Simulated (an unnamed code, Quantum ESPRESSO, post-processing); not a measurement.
Computed results, one entry a study.

## Ballistic transmission: Cu chain with one bond drawn out by 1.0 Å

The cell holds 10 atoms: 10 Cu. Cell: a = 7.500 Å, b = 7.500 Å, c = 24.000 Å, α = 90.0°, β = 90.0°, γ = 90.0°. Regions: left lead, 5 atoms (5 Cu); right lead, 5 atoms (5 Cu). Vacuum lies along a and b. The structure is stacked along c, and the current runs across the ab planes.

| Item | Value |
| --- | --- |
| method | plane-wave DFT, PBE, GBRV ultrasoft pseudopotentials (and 3 further levels or steps) |
| program | Quantum ESPRESSO 7.5, the unnamed code and post-processing |
| settings of one run | cutoff 34 Ry, smearing, Marzari-Vanderbilt smearing, smearing width 0.01 Ry, SCF threshold 1.00e-7 Ry, gbrv-pbe-1.5 potentials, 1×1×3 k-mesh, mpi ranks 4, pools 1, omp threads 1 |
| notes | pwcond’s lead, cut out of the junction cell, has fewer channels than the unnamed code’s near -1.4 eV, so its T is in doubt there. The geometry is as built, not relaxed, and the leads are short. |
| conductance from T at the Fermi level, a cell (G₀ = 2e²/h) | 0.689 G₀ |
| lead channels per spin | 1.00 |
| the same conductance by the unnamed code | 0.726 G₀ |

The junction conducts 0.689 G₀ a cell at the Fermi level (PBE, GBRV ultrasoft). At the Fermi level the junction passes 69 % of what the leads offer.

Wall times in the study that this comes from, which may hold more runs than are used here (PBE, Cu, 10 atoms), on shared hosts:

| program | run | k-mesh | cutoff | hardware | wall time |
| --- | --- | --- | --- | --- | --- |
| unnamed code | SCF and transmission | 1×1×4 | 420 eV | 4 threads of Arm Neoverse V2 | 48 s |

Each time is that of one step. Some steps read the files of earlier runs, which need not all be listed here.

[Hosts, paths, dates, database ids (printed as entryN), source tags and the programs' standing remarks are cut or masked in the printed files.]

[Maps of the electrostatic potential energy from the unnamed code leave out the sawtooth potential of an applied field or a dipole correction, so their vacuum need not be flat; planar profiles and work functions include it.]
